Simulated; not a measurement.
# Ca on Pt(100): change of the work function, part 4 of 6

How does Ca on the hollow site change the work function of Pt(100) as the layer fills?

Plane-wave DFT, r2SCAN, built-in PAW (the session's first sound run).

So far, work function, upper face (eV): step 2 (the clean slab, r2SCAN) 5.70; step 3 (the covered slab, coverage 0.25 ML, r2SCAN) 1.75; step 4 (the covered slab, coverage 0.5 ML, r2SCAN) 2.78; step 6 (the 0.25 ML cell at another level of theory, cutoff 420 eV, functional revpbe) 1.71.

## Step 7: The 0.25 ML cell at another level of theory, cutoff 1142.88 eV, functional PBE

This step: plane-wave DFT, PBE, norm-conserving.

The geometry is kept and the functional is PBE; other changes against the main runs: norm-conserving files and cutoff 500 → 1142.88.

The input, input.yaml:

```yaml
crystal:
  lattice:
    - [5.5437171646, 0.0, 0.0]
    - [0.0, 5.5437171646, 0.0]
    - [0.0, 0.0, 26.4676350513]
  atoms:
    - { symbol: Pt, position: [0.25, 0.25, 0.3400379362] }
    - { symbol: Pt, position: [0.0, 0.0, 0.4140906423] }
    - { symbol: Pt, position: [0.25, 0.25, 0.4896222838] }
    - { symbol: Pt, position: [-0.0042821542, -0.0042821542, 0.5634240035] }
    - { symbol: Pt, position: [0.25, 0.75, 0.3400379362] }
    - { symbol: Pt, position: [0.0, 0.5, 0.4140906423] }
    - { symbol: Pt, position: [0.25, 0.75, 0.4888837151] }
    - { symbol: Pt, position: [-0.0042821542, 0.5042821542, 0.5634240035] }
    - { symbol: Pt, position: [0.75, 0.25, 0.3400379362] }
    - { symbol: Pt, position: [0.5, 0.0, 0.4140906423] }
    - { symbol: Pt, position: [0.75, 0.25, 0.4888837151] }
    - { symbol: Pt, position: [0.5042821542, -0.0042821542, 0.5634240035] }
    - { symbol: Pt, position: [0.75, 0.75, 0.3400379362] }
    - { symbol: Pt, position: [0.5, 0.5, 0.4140906423] }
    - { symbol: Pt, position: [0.75, 0.75, 0.4870431341] }
    - { symbol: Pt, position: [0.5042821542, 0.5042821542, 0.5634240035] }
    - { symbol: Ca, position: [0.25, 0.25, 0.6378625418] }
kpoints:
  mp_grid: { grid: [6, 6, 1] }
hamiltonian:
  xc: pbe
  pseudopotentials: { kind: nc }
scf:
  occupations: { method: fermi_dirac, width: 0.1 }
  convergence: { dr2_threshold: 1.0e-08 }
efield:
  axis: 3
  dipole_correction: true
  ramp_position: 0.97
  ramp_width: 0.06
output:
  write_potential: true
  write_density: true
  volumetric_format: npy
```

The run is started by

```console
dft run input.yaml --threads 4 --pin off --max-ram 12288MiB --backend cpu --events-out ev --progress --plain --runs-dir out
```

Numbers of over 12 decimals in the logs are rounded to 6 here.

Output:

```text
[...]
Crystal: 17 atoms, lattice volume = 813.425 Å³
Basis set: ecut = 1142.878222 eV, 71357 PW (Γ)
Bands: 179, of which v1, the nominal top of the filled ones, is band 149 counted from 1 (148 counted from 0)
Symmetry: 8 space group operations
[...]
k-points: 10 of 36
[...]
SCF iter   1: F=—  HF=-57863.985077 eV  |F-HF|=—  |Δ(HF+E_count)|=         —  Δρ=5.45e-2  dr2=4.00e1  ethr=3.10e-3  p=-0.000 e·Å  D=-6.89e-9 V/Å  ΔV_dip=0.00 eV  dr2_dipole=9.73e-1  V_vac-E_F(+/−)=4.75/4.75 eV  ⟨swp⟩=13.5  Hψ=10760  notcnv=0  defer=29
[...]
SCF iter  11: F=-57857.235878 eV  HF=-57857.235878 eV  |F-HF|=3.64e-9  |Δ(HF+E_count)|=  5.17e-10  Δρ=4.60e-7  dr2=3.74e-9  ethr=3.36e-12  p=0.644 e·Å  D=1.43e-1 V/Å  ΔV_dip=-3.79 eV  dr2_dipole=2.68e-11  V_vac-E_F(+/−)=1.86/5.65 eV  ⟨swp⟩=18.0  Hψ=7195  notcnv=0
SCF 1 converged in 11 iterations: F = -57857.235878 eV  dr2 = 3.74e-9
WARN: The input density's exchange-correlation potential varies sharply where the density is thin. Do not read a vacuum level from v_tot or v_xc, or from such a field of the output density. On a cell that repeats whose density bears no net charge and no dipole along the vacuum's axis use v_es (v_loc + v_h of the components); under efield.dipole_correction with no amplitude use v_es + v_field, which holds any external [...]
SCF converged after 11 iterations
the last check of whether an eigenvalue changes by more than its tolerance under the output density was not made (no_room)
Free energy (F): -57857.235878 eV
[...]
Internal energy: -57856.381766 eV  (E = F + TS)
E sigma→0 (E₀):  -57856.808822 eV
Entropy (-TS):   -0.854112 eV (-50.242 meV/atom)
Fermi energy:    4.742054 eV
Dipole field:    D = 0.143158 V/Å  (p = 0.643531 e·Å, saw-weighted, corrected)
Work function:   Φ+ = 1.8610 eV   Φ− = 5.6501 eV
[...]
--- Band table (eV; the first three rows and the last of 10) ---
  k-point 0: bands = [... 145 lower, 4.8632, 4.9462, 4.9462, 5.2486, 5.2503, 5.4719, 5.6267, 5.6831, ... 26 higher]
  k-point 1: bands = [... 145 lower, 4.7386, 4.7516, 4.8707, 4.8754, 4.9186, 5.0248, 5.1614, 5.3492, ... 26 higher]
  k-point 2: bands = [... 145 lower, 4.6322, 4.6634, 4.6801, 4.7468, 4.7938, 4.9075, 4.9902, 5.0301, ... 26 higher]
  k-point 9: bands = [... 145 lower, 3.8102, 3.8389, 3.8389, 4.7079, 4.7316, 4.7316, 4.8012, 4.8079, ... 26 higher]
```

It took 3.5 min on 4 threads of Arm Neoverse V2, shared host; peak memory 11 GiB; 14 min of CPU time.

This step gave:

| Quantity | Value |
| --- | --- |
| energy at zero smearing | -57856.8088 eV |
| work function, upper face | 1.861 eV |
| work function, lower face | 5.650 eV |
| dipole along the normal | 0.6435 e·Å |
| step between the vacuum levels | -3.789 eV |

The work function comes to 1.86 eV, +0.11 eV from the first level.

## Step 8: The 0.25 ML cell at another level of theory, cutoff 420 eV, functional RPBE

This step: plane-wave DFT, RPBE, built-in PAW.

The geometry is kept and the functional is RPBE; other changes against the main runs: cutoff 500 → 420.

Edit input.yaml of step 7 so:

```diff
@@ -26,4 +26,3 @@
 hamiltonian:
-  xc: pbe
-  pseudopotentials: { kind: nc }
+  xc: rpbe
 scf:
```

Output:

```text
[...]
Crystal: 17 atoms, lattice volume = 813.425 Å³
Basis set: ecut = 420 eV, 15901 PW (Γ)
Bands: 179, of which v1, the nominal top of the filled ones, is band 149 counted from 1 (148 counted from 0)
Symmetry: 8 space group operations
[...]
k-points: 10 of 36
[...]
k-point 0: bands = [... 145 lower, 4.9143, 5.0056, 5.0056, 5.3107, 5.3119, 5.4717, 5.6967, 5.7534, ... 26 higher]
  k-point 1: bands = [... 145 lower, 4.7929, 4.8052, 4.9343, 4.9384, 4.9811, 5.0824, 5.2251, 5.4152, ... 26 higher]
  k-point 2: bands = [... 145 lower, 4.6895, 4.7221, 4.7360, 4.8058, 4.8497, 4.9703, 5.0536, 5.0876, ... 26 higher]
  k-point 9: bands = [... 145 lower, 3.8691, 3.8972, 3.8972, 4.7763, 4.7954, 4.7954, 4.8621, 4.8758, ... 26 higher]
[key lines of the parts left out:]
SCF converged after 12 iterations
Free energy (F): -202406.488047 eV
Fermi energy:    4.802689 eV
Dipole field:    D = 0.141436 V/Å  (p = 0.635793 e·Å, saw-weighted, corrected)
Work function:   Φ+ = 1.7412 eV   Φ− = 5.4847 eV
```

It took 52 s on 4 threads; peak memory 3.4 GiB; 3.4 min of CPU time.

The work function comes to 1.74 eV, -0.01 eV from the first level.

## Step 9: The 0.25 ML cell at another level of theory, cutoff 420 eV, functional PBE

This step: plane-wave DFT, PBE, built-in PAW.

The geometry is kept and the functional is PBE; other changes against the main runs: cutoff 500 → 420.

Edit input.yaml of step 8 so:

```diff
@@ -26,3 +26,3 @@
 hamiltonian:
-  xc: rpbe
+  xc: pbe
 scf:
```

Output:

```text
[...]
Crystal: 17 atoms, lattice volume = 813.425 Å³
Basis set: ecut = 420 eV, 15901 PW (Γ)
Bands: 179, of which v1, the nominal top of the filled ones, is band 149 counted from 1 (148 counted from 0)
Symmetry: 8 space group operations
[...]
k-points: 10 of 36
[...]
k-point 0: bands = [... 145 lower, 4.7918, 4.8790, 4.8790, 5.1818, 5.1831, 5.4025, 5.5568, 5.6122, ... 26 higher]
  k-point 1: bands = [... 145 lower, 4.6689, 4.6814, 4.8035, 4.8081, 4.8507, 4.9568, 5.0926, 5.2844, ... 26 higher]
  k-point 2: bands = [... 145 lower, 4.5635, 4.5952, 4.6110, 4.6788, 4.7251, 4.8411, 4.9241, 4.9619, ... 26 higher]
  k-point 9: bands = [... 145 lower, 3.7411, 3.7704, 3.7704, 4.6401, 4.6643, 4.6643, 4.7345, 4.7403, ... 26 higher]
[key lines of the parts left out:]
SCF converged after 12 iterations
Free energy (F): -202181.208501 eV
Fermi energy:    4.674372 eV
Dipole field:    D = 0.143118 V/Å  (p = 0.643356 e·Å, saw-weighted, corrected)
Work function:   Φ+ = 1.8622 eV   Φ− = 5.6502 eV
```

The job ended after 52 s (4 threads; peak memory 3.4 GiB).

The work function comes to 1.86 eV, +0.11 eV from the first level.

## Step 10: Comparing the runs

Times are for 4 threads of Arm Neoverse V2, shared host. Results by setting:

| no. | functional | work function, upper face (eV) | dipole along the normal (e·Å) | time | memory (GiB) |
| --- | --- | --- | --- | --- | --- |
| 1 | revpbe | 1.707 | 0.6450 | 52 s | 3.4 |
| 2 | pbe | 1.861 | 0.6435 | 3.5 min | 11 |
| 3 | rpbe | 1.741 | 0.6358 | 52 s | 3.4 |
| 4 | pbe | 1.862 | 0.6434 | 52 s | 3.4 |

[end of part 4 of 6]

[Logs are printed without paths, hosts, clocks, repeated set-up lines and the standing remarks that a program may print on its own settings, such as how far it seeks lower states.]

[Hosts, paths, dates, database ids (printed as entryN), source tags and the programs' standing remarks are cut or masked in the printed files.]

[Maps of the electrostatic potential energy from the program leave out the sawtooth potential of an applied field or a dipole correction, so their vacuum need not be flat; planar profiles and work functions include it.]
